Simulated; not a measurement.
# Dielectric response of Li2S (110) films, part 3 of 4

How well do thin antifluorite Li2S (110) films screen a perpendicular field?

Plane-wave DFT, PBEsol, built-in PAW (the session's first sound run).

So far. Step 8 (Response with the atoms relaxed, 12 atoms, units 4): The induced dipole is that of a conductor 7.89 Å thick. Step 9 (Relaxation, 18 atoms, units 6): The gap is 3.52 eV, with the valence edge 5.43 eV and the conduction edge 1.91 eV under the upper vacuum level.

### 10. Single point, 18 atoms, units 6, field 0.1 V/Å

Input file input.yaml:

```yaml
crystal:
  lattice:
    - [4.04465079, 0.0, 0.0]
    - [0.0, 5.72, 0.0]
    - [0.0, 0.0, 28.111626971]
  atoms:
    - { symbol: S, position: [0.5, 0.5, 0.3251048433] }
    - { symbol: Li, position: [0.0, 0.7224869237, 0.3273079558] }
    - { symbol: Li, position: [0.0, 0.2775130763, 0.3273079558] }
    - { symbol: S, position: [0.0, 0.0, 0.392236984] }
    - { symbol: Li, position: [0.5, 0.2512538514, 0.3940333727] }
    - { symbol: Li, position: [0.5, 0.7487461486, 0.3940333727] }
    - { symbol: S, position: [0.5, 0.5, 0.4654737464] }
    - { symbol: Li, position: [0.0, 0.7486625949, 0.4643315642] }
    - { symbol: Li, position: [0.0, 0.2513374051, 0.4643315642] }
    - { symbol: S, position: [0.0, 0.0, 0.5345262529] }
    - { symbol: Li, position: [0.5, 0.2486625942, 0.5356684354] }
    - { symbol: Li, position: [0.5, 0.7513374058, 0.5356684354] }
    - { symbol: S, position: [0.5, 0.5, 0.6077630161] }
    - { symbol: Li, position: [0.0, 0.7512538512, 0.6059666274] }
    - { symbol: Li, position: [0.0, 0.2487461488, 0.6059666274] }
    - { symbol: S, position: [0.0, 0.0, 0.6748951573] }
    - { symbol: Li, position: [0.5, 0.2224869238, 0.6726920444] }
    - { symbol: Li, position: [0.5, 0.7775130762, 0.6726920444] }
kpoints:
  mp_grid: { grid: [6, 6, 1] }
hamiltonian:
  xc: pbesol
scf:
  occupations: { method: fixed }
  convergence: { dr2_threshold: 1.0e-10 }
efield:
  axis: 3
  dipole_correction: true
  ramp_position: 0.97
  ramp_width: 0.06
  amplitude: 0.1
output:
  write_potential: true
  write_density: true
  volumetric_format: npy
```

Started as:

```
dft run input.yaml --threads 4 --pin off --max-ram 6144MiB --backend cpu --events-out ev --progress --plain --runs-dir out
```

Numbers of over 12 decimals in the logs are rounded to 6 here.

The log of the run:

```text
[...]
Crystal: 18 atoms, lattice volume = 650.374 Å³
Basis set: ecut = 420 eV, 12763 PW (Γ)
Bands: 54, of which v1, the nominal top of the filled ones, is band 36 counted from 1 (35 counted from 0)
Symmetry: 4 space group operations
k-points: 16 of 36
[...]
k-point 0: bands = [... 32 lower, -2.3064, -2.2229, -2.1052, -2.0748, 1.3564, 1.5296, 1.9291, 2.3988, ... 14 higher]
  k-point 1: bands = [... 32 lower, -2.3158, -2.2552, -2.1738, -2.1600, 1.5055, 1.7199, 2.0798, 2.5207, ... 14 higher]
  k-point 2: bands = [... 32 lower, -2.4417, -2.3787, -2.3230, -2.2251, 1.8391, 2.1064, 2.4441, 2.8305, ... 14 higher]
  k-point 15: bands = [... 32 lower, -2.6542, -2.5059, -2.3482, -2.1325, 3.0681, 3.1180, 3.2636, 3.3654, ... 14 higher]
[key lines of the parts left out:]
SCF converged after 12 iterations
Free energy (F): -7768.129788 eV
Fermi energy:    -2.074838 eV
Dipole field:    D = 0.034263 V/Å  (p = 0.123148 e·Å, saw-weighted, corrected)
```

Wall time 20 s (4 threads of Arm Neoverse V2, shared host); peak memory 1.3 GiB; 77 s of CPU time.

The dipole is 0.123 e·Å, and the gap on the mesh 3.428 eV.

### 11. Single point, 18 atoms, units 6, field -0.1 V/Å

input.yaml: that of step 10 with these lines changed.

```diff
@@ -36,3 +36,3 @@
   ramp_width: 0.06
-  amplitude: 0.1
+  amplitude: -0.1
 output:
```

The log of the run:

```text
[...]
Crystal: 18 atoms, lattice volume = 650.374 Å³
Basis set: ecut = 420 eV, 12763 PW (Γ)
Bands: 54, of which v1, the nominal top of the filled ones, is band 36 counted from 1 (35 counted from 0)
Symmetry: 4 space group operations
k-points: 16 of 36
[...]
k-point 0: bands = [... 32 lower, -2.3064, -2.2229, -2.1052, -2.0748, 1.3564, 1.5296, 1.9291, 2.3988, ... 14 higher]
  k-point 1: bands = [... 32 lower, -2.3158, -2.2552, -2.1738, -2.1600, 1.5055, 1.7199, 2.0798, 2.5207, ... 14 higher]
  k-point 2: bands = [... 32 lower, -2.4417, -2.3787, -2.3230, -2.2251, 1.8391, 2.1064, 2.4441, 2.8305, ... 14 higher]
  k-point 15: bands = [... 32 lower, -2.6542, -2.5059, -2.3482, -2.1325, 3.0681, 3.1180, 3.2636, 3.3654, ... 14 higher]
[key lines of the parts left out:]
SCF converged after 12 iterations
Free energy (F): -7768.129788 eV
Fermi energy:    -2.074838 eV
Dipole field:    D = -0.034263 V/Å  (p = -0.123149 e·Å, saw-weighted, corrected)
```

Run time: 21 s. Hardware: 4 threads; peak memory 1.3 GiB; 79 s of CPU time.

The dipole is -0.123 e·Å, and the gap on the mesh 3.428 eV.

### 12. Response with the atoms held, 18 atoms, units 6

This step: plane-wave DFT, PBEsol, built-in PAW; response to a field along the normal, atoms held.

Local field over the applied field, running mean. From the potentials at -0.1 and 0.1 V/Å; running mean over 2.022 Å, taken twice. Local field over applied field against z:

z (Å), local field over applied field and a bar from the least value:
```
        5      0.994 ##############################
        6      0.959 #############################
        7      0.824 ########################
        8      0.561 #############
        9      0.305 ####
       10      0.210 
       11      0.237 #
       12      0.262 ##
       13      0.253 ##
       14      0.243 #
       15      0.252 ##
       16      0.262 ##
       17      0.242 #
       18      0.210 
       19      0.286 ###
       20      0.528 ############
       21      0.800 #######################
       22      0.950 ############################
       23      0.992 ##############################
```

The induced dipole is that of a conductor 9.63 Å thick.

### 13. Relaxation, 27 atoms, units 9

This step: plane-wave DFT, PBEsol, built-in PAW.

System of this step: Li2S (110), 9 units. The cell holds 27 atoms: 9 S and 18 Li. Cell: a = 4.045 Å, b = 5.720 Å, c = 34.179 Å, α = 90.0°, β = 90.0°, γ = 90.0°. It derives from Li2S (antifluorite Li2S). Vacuum lies along c.

The next thickness, treated alike, so that differences show the interior and the faces cancel.

Input file input.yaml:

```yaml
crystal:
  lattice:
    - [4.04465079, 0.0, 0.0]
    - [0.0, 5.72, 0.0]
    - [0.0, 0.0, 34.1786031535]
  atoms:
    - { symbol: S, position: [0.5, 0.5, 0.2633226396] }
    - { symbol: Li, position: [0.0, 0.75, 0.2633226396] }
    - { symbol: Li, position: [0.0, 0.25, 0.2633226396] }
    - { symbol: S, position: [0.0, 0.0, 0.3224919797] }
    - { symbol: Li, position: [0.5, 0.25, 0.3224919797] }
    - { symbol: Li, position: [0.5, 0.75, 0.3224919797] }
    - { symbol: S, position: [0.5, 0.5, 0.3816613198] }
    - { symbol: Li, position: [0.0, 0.75, 0.3816613198] }
    - { symbol: Li, position: [0.0, 0.25, 0.3816613198] }
    - { symbol: S, position: [0.0, 0.0, 0.4408306599] }
    - { symbol: Li, position: [0.5, 0.25, 0.4408306599] }
    - { symbol: Li, position: [0.5, 0.75, 0.4408306599] }
    - { symbol: S, position: [0.5, 0.5, 0.5] }
    - { symbol: Li, position: [0.0, 0.75, 0.5] }
    - { symbol: Li, position: [0.0, 0.25, 0.5] }
    - { symbol: S, position: [0.0, 0.0, 0.5591693401] }
    - { symbol: Li, position: [0.5, 0.25, 0.5591693401] }
    - { symbol: Li, position: [0.5, 0.75, 0.5591693401] }
    - { symbol: S, position: [0.5, 0.5, 0.6183386802] }
    - { symbol: Li, position: [0.0, 0.75, 0.6183386802] }
    - { symbol: Li, position: [0.0, 0.25, 0.6183386802] }
    - { symbol: S, position: [0.0, 0.0, 0.6775080203] }
    - { symbol: Li, position: [0.5, 0.25, 0.6775080203] }
    - { symbol: Li, position: [0.5, 0.75, 0.6775080203] }
    - { symbol: S, position: [0.5, 0.5, 0.7366773604] }
    - { symbol: Li, position: [0.0, 0.75, 0.7366773604] }
    - { symbol: Li, position: [0.0, 0.25, 0.7366773604] }
kpoints:
  mp_grid: { grid: [6, 6, 1] }
hamiltonian:
  xc: pbesol
scf:
  occupations: { method: fixed }
  convergence: { dr2_threshold: 1.0e-09 }
efield:
  axis: 3
  dipole_correction: true
  ramp_position: 0.97
  ramp_width: 0.06
relax:
  f_tol: 0.003
  max_steps: 100
output:
  eigenvalues: true
  dos: { projected: true, e_range: [-7, 7] }
  write_potential: true
  write_density: true
  volumetric_format: npy
checkpoint:
  write: rel9.run
  compress: false
  write_wavefunctions: false
```

The log of the run:

```text
[...]
Crystal: 27 atoms, lattice volume = 790.736 Å³
Basis set: ecut = 420 eV, 15537 PW (Γ), exchange–correlation on 60×80×480 points (8 copies of the dense FFT grid, shifted against one another)
Bands: 81, of which v1, the nominal top of the filled ones, is band 54 counted from 1 (53 counted from 0)
Symmetry: 4 space group operations
k-points: 16 of 36
[...]
- { symbol: S, position: [0.5, 0.5, 0.615938] }
[...]
- { symbol: S, position: [0, -1.783134886113171e-19, 0.675857] }
    - { symbol: Li, position: [0.5, 0.251369, 0.674521] }
    - { symbol: Li, position: [0.5, 0.748631, 0.674521] }
    - { symbol: S, position: [0.5, 0.5, 0.731239] }
    - { symbol: Li, position: [0, 0.722480, 0.729348] }
    - { symbol: Li, position: [0, 0.277520, 0.729348] }
[key lines of the parts left out:]
SCF converged after 8 iterations
Free energy (F): -11652.994113 eV
Fermi energy:    -1.364743 eV
Dipole field:    D = 0.000000 V/Å  (p = 0.000000 e·Å, saw-weighted, corrected)
Work function:   Φ+ = 5.4329 eV   Φ− = 5.4329 eV
```

Run time: 3.9 min. Hardware: 4 threads; peak memory 2 GiB.

Step by step:

```
step  energy less that of the first step (eV)  largest force component (eV/Å)
   1                                   0.0000                          0.7057
   2                                  -0.3012                          0.1454
   3                                  -0.3390                          0.0668
   4                                  -0.3460                          0.0199
   5                                  -0.3468                          0.0072
   6                                  -0.3469                          0.0012
```

Forces are held to the 4 operations that the run works with; a distortion that breaks them can't arise in this run.

The atoms that moved most (Å):

```
atom     dx      dy      dz  length
Li27  0.000   0.157  -0.251   0.296
Li26  0.000  -0.157  -0.251   0.296
 Li3  0.000   0.157   0.251   0.296
 Li2  0.000  -0.157   0.251   0.296
 S25  0.000   0.000  -0.186   0.186
  S1  0.000   0.000   0.186   0.186
 Li5  0.000   0.008   0.102   0.102
 Li6  0.000  -0.008   0.102   0.102
```

Running mean over 2.022 Å of the planar mean; the ramp of the sawtooth is left out. The electron's electrostatic potential energy less the highest filled level by z:

z (Å), electron's electrostatic potential energy less the highest filled level (eV) and a bar from the least value:
```
        4       5.43 ##############################
        5       5.43 ##############################
        6       5.42 ##############################
        7       5.25 #############################
        8       3.13 ###################
        9      -0.36 ###
       10      -1.04 
       11      -0.61 ##
       12      -0.60 ##
       13      -0.60 ##
       14      -0.71 ##
       15      -0.58 ##
       16      -0.68 ##
       17      -0.59 ##
       18      -0.69 ##
       19      -0.57 ##
       20      -0.71 ##
       21      -0.60 ##
       22      -0.61 ##
       23      -0.57 ##
       24      -1.06 
       25      -0.52 ##
       26       2.32 ################
       27       5.13 #############################
       28       5.41 ##############################
       29       5.43 ##############################
       30       5.43 ##############################
```

The relaxation took 6 steps and lowered the energy by 0.35 eV; the largest force on the free atoms ends at 0.0012 eV/Å.

The gap is 3.37 eV, with the valence edge 5.43 eV and the conduction edge 2.07 eV under the upper vacuum level.

### 14. Single point, 27 atoms, units 9, field 0.1 V/Å

Input file input.yaml:

```yaml
crystal:
  lattice:
    - [4.04465079, 0.0, 0.0]
    - [0.0, 5.72, 0.0]
    - [0.0, 0.0, 34.1786031535]
  atoms:
    - { symbol: S, position: [0.5, 0.5, 0.2687606713] }
    - { symbol: Li, position: [0.0, 0.7224804794, 0.2706521801] }
    - { symbol: Li, position: [0.0, 0.2775195206, 0.2706521801] }
    - { symbol: S, position: [0.0, 0.0, 0.3241427314] }
    - { symbol: Li, position: [0.5, 0.2513691654, 0.3254788355] }
    - { symbol: Li, position: [0.5, 0.7486308346, 0.3254788355] }
    - { symbol: S, position: [0.5, 0.5, 0.3840615061] }
    - { symbol: Li, position: [0.0, 0.7485399027, 0.3834533016] }
    - { symbol: Li, position: [0.0, 0.2514600973, 0.3834533016] }
    - { symbol: S, position: [0.0, 0.0, 0.4416253858] }
    - { symbol: Li, position: [0.5, 0.24921451, 0.4418664913] }
    - { symbol: Li, position: [0.5, 0.75078549, 0.4418664913] }
    - { symbol: S, position: [0.5, 0.5, 0.4999999998] }
    - { symbol: Li, position: [0.0, 0.7489292051, 0.5000000001] }
    - { symbol: Li, position: [0.0, 0.2510707949, 0.5000000001] }
    - { symbol: S, position: [0.0, 0.0, 0.5583746138] }
    - { symbol: Li, position: [0.5, 0.2492145096, 0.5581335089] }
    - { symbol: Li, position: [0.5, 0.7507854904, 0.5581335089] }
    - { symbol: S, position: [0.5, 0.5, 0.6159384937] }
    - { symbol: Li, position: [0.0, 0.7485399028, 0.6165466988] }
    - { symbol: Li, position: [0.0, 0.2514600972, 0.6165466988] }
    - { symbol: S, position: [0.0, 0.0, 0.6758572683] }
    - { symbol: Li, position: [0.5, 0.2513691648, 0.6745211647] }
    - { symbol: Li, position: [0.5, 0.7486308352, 0.6745211647] }
    - { symbol: S, position: [0.5, 0.5, 0.7312393285] }
    - { symbol: Li, position: [0.0, 0.7224804793, 0.7293478198] }
    - { symbol: Li, position: [0.0, 0.2775195207, 0.7293478198] }
kpoints:
  mp_grid: { grid: [6, 6, 1] }
hamiltonian:
  xc: pbesol
scf:
  occupations: { method: fixed }
  convergence: { dr2_threshold: 1.0e-10 }
efield:
  axis: 3
  dipole_correction: true
  ramp_position: 0.97
  ramp_width: 0.06
  amplitude: 0.1
output:
  write_potential: true
  write_density: true
  volumetric_format: npy
```

The log of the run:

```text
[...]
Crystal: 27 atoms, lattice volume = 790.736 Å³
Basis set: ecut = 420 eV, 15537 PW (Γ)
Bands: 81, of which v1, the nominal top of the filled ones, is band 54 counted from 1 (53 counted from 0)
Symmetry: 4 space group operations
k-points: 16 of 36
[...]
k-point 0: bands = [... 50 lower, -1.4138, -1.4027, -1.2776, -1.2400, 1.9787, 2.2343, 2.5070, 2.8083, ... 23 higher]
  k-point 1: bands = [... 50 lower, -1.4972, -1.4398, -1.3384, -1.3217, 2.1507, 2.4014, 2.6833, 2.9798, ... 23 higher]
  k-point 2: bands = [... 50 lower, -1.6741, -1.5428, -1.4956, -1.3997, 2.5161, 2.8291, 3.0555, 3.3741, ... 23 higher]
  k-point 15: bands = [... 50 lower, -1.9183, -1.6685, -1.6485, -1.2843, 3.7386, 3.7916, 4.0472, 4.0642, ... 23 higher]
[key lines of the parts left out:]
SCF converged after 12 iterations
Free energy (F): -11653.003724 eV
Fermi energy:    -1.240006 eV
Dipole field:    D = 0.041206 V/Å  (p = 0.180063 e·Å, saw-weighted, corrected)
```

Run time: 46 s. Hardware: 4 threads; peak memory 2.1 GiB; 3 min of CPU time.

The dipole is 0.180 e·Å, and the gap on the mesh 3.208 eV.

### 15. Atoms held, 27 atoms, units 9, field -0.1 V/Å

input.yaml: that of step 14 with these lines changed.

```diff
@@ -45,3 +45,3 @@
   ramp_width: 0.06
-  amplitude: 0.1
+  amplitude: -0.1
 output:
```

The log of the run:

```text
[...]
Crystal: 27 atoms, lattice volume = 790.736 Å³
Basis set: ecut = 420 eV, 15537 PW (Γ)
Bands: 81, of which v1, the nominal top of the filled ones, is band 54 counted from 1 (53 counted from 0)
Symmetry: 4 space group operations
k-points: 16 of 36
[...]
k-point 0: bands = [... 50 lower, -1.4138, -1.4027, -1.2776, -1.2400, 1.9787, 2.2343, 2.5070, 2.8083, ... 23 higher]
  k-point 1: bands = [... 50 lower, -1.4972, -1.4398, -1.3384, -1.3217, 2.1507, 2.4014, 2.6833, 2.9798, ... 23 higher]
  k-point 2: bands = [... 50 lower, -1.6741, -1.5428, -1.4956, -1.3997, 2.5161, 2.8291, 3.0555, 3.3741, ... 23 higher]
  k-point 15: bands = [... 50 lower, -1.9183, -1.6685, -1.6485, -1.2843, 3.7386, 3.7916, 4.0472, 4.0642, ... 23 higher]
[key lines of the parts left out:]
SCF converged after 12 iterations
Free energy (F): -11653.003724 eV
Fermi energy:    -1.240005 eV
Dipole field:    D = -0.041206 V/Å  (p = -0.180063 e·Å, saw-weighted, corrected)
```

Run time: 46 s. Hardware: 4 threads; peak memory 2.1 GiB.

The dipole is -0.180 e·Å, and the gap on the mesh 3.208 eV.

### 16. Response with the atoms held, 27 atoms, units 9

This step: plane-wave DFT, PBEsol, built-in PAW; response to a field along the normal, atoms held.

Local field over the applied field, running mean. From the potentials at -0.1 and 0.1 V/Å; running mean over 2.022 Å, taken twice. Table of local field over applied field by z:

```
z (Å)  local field over applied field
  4.5                           0.998
  5.0                           0.994
  5.5                           0.985
  6.0                           0.962
  6.5                           0.915
  7.0                           0.834
  7.5                           0.717
  8.0                           0.575
  8.5                           0.431
  9.0                           0.315
  9.5                           0.241
 10.0                           0.212
 10.5                           0.217
 11.0                           0.235
 11.5                           0.252
 12.0                           0.261
 12.5                           0.260
 13.0                           0.256
 13.5                           0.251
 14.0                           0.249
 14.5                           0.250
 15.0                           0.252
 15.5                           0.253
 16.0                           0.255
 16.5                           0.255
 17.0                           0.255
 17.5                           0.255
 18.0                           0.255
 18.5                           0.254
 19.0                           0.252
 19.5                           0.250
 20.0                           0.249
 20.5                           0.250
 21.0                           0.254
 21.5                           0.259
 22.0                           0.261
 22.5                           0.256
 23.0                           0.242
 23.5                           0.223
 24.0                           0.211
 24.5                           0.225
 25.0                           0.283
 25.5                           0.385
 26.0                           0.522
 26.5                           0.668
 27.0                           0.796
 27.5                           0.890
 28.0                           0.949
 28.5                           0.979
 29.0                           0.992
 29.5                           0.997
```

The induced dipole is that of a conductor 14.08 Å thick.

### 17. Field on, atoms free, 27 atoms, units 9, field 0.05 V/Å

This step: plane-wave DFT, PBEsol, built-in PAW.

The same pair of relaxations in the field for this thickness.

input.yaml: that of step 15 with these lines changed.

```diff
@@ -45,3 +45,6 @@
   ramp_width: 0.06
-  amplitude: -0.1
+  amplitude: 0.05
+relax:
+  f_tol: 0.0006
+  max_steps: 70
 output:
```

The log of the run:

```text
[...]
Crystal: 27 atoms, lattice volume = 790.736 Å³
Basis set: ecut = 420 eV, 15537 PW (Γ), exchange–correlation on 60×80×480 points (8 copies of the dense FFT grid, shifted against one another)
Bands: 81, of which v1, the nominal top of the filled ones, is band 54 counted from 1 (53 counted from 0)
Symmetry: 4 space group operations
k-points: 16 of 36
[...]
- { symbol: S, position: [0, 0, 0.558315] }
[...]
- { symbol: S, position: [0.5, 0.5, 0.615868] }
[...]
- { symbol: S, position: [0, 0, 0.675816] }
    - { symbol: Li, position: [0.5, 0.251347, 0.674537] }
    - { symbol: Li, position: [0.5, 0.748653, 0.674537] }
    - { symbol: S, position: [0.5, 0.5, 0.731138] }
    - { symbol: Li, position: [0, 0.722507, 0.729434] }
    - { symbol: Li, position: [0, 0.277493, 0.729434] }
[key lines of the parts left out:]
SCF converged after 5 iterations
Free energy (F): -11652.996756 eV
Fermi energy:    -1.342958 eV
Dipole field:    D = 0.024192 V/Å  (p = 0.105716 e·Å, saw-weighted, corrected)
```

Wall time 97 s (4 threads); peak memory 1.8 GiB.

Hardly anything moved in the relaxation; the energy changed by under 0.2 meV an atom.

The relaxation took 4 steps and lowered the energy by 3.9e-4 eV; the largest force on the free atoms ends at 1.1e-4 eV/Å.

The dipole is 0.106 e·Å, and the gap on the mesh 3.343 eV.

[end of part 3 of 4]

[Logs are printed without paths, hosts, clocks, repeated set-up lines and the standing remarks that a program may print on its own settings, such as how far it seeks lower states.]

[Hosts, paths, dates, database ids (printed as entryN), source tags and the programs' standing remarks are cut or masked in the printed files.]

[Maps of the electrostatic potential energy from the program leave out the sawtooth potential of an applied field or a dipole correction, so their vacuum need not be flat; planar profiles and work functions include it.]
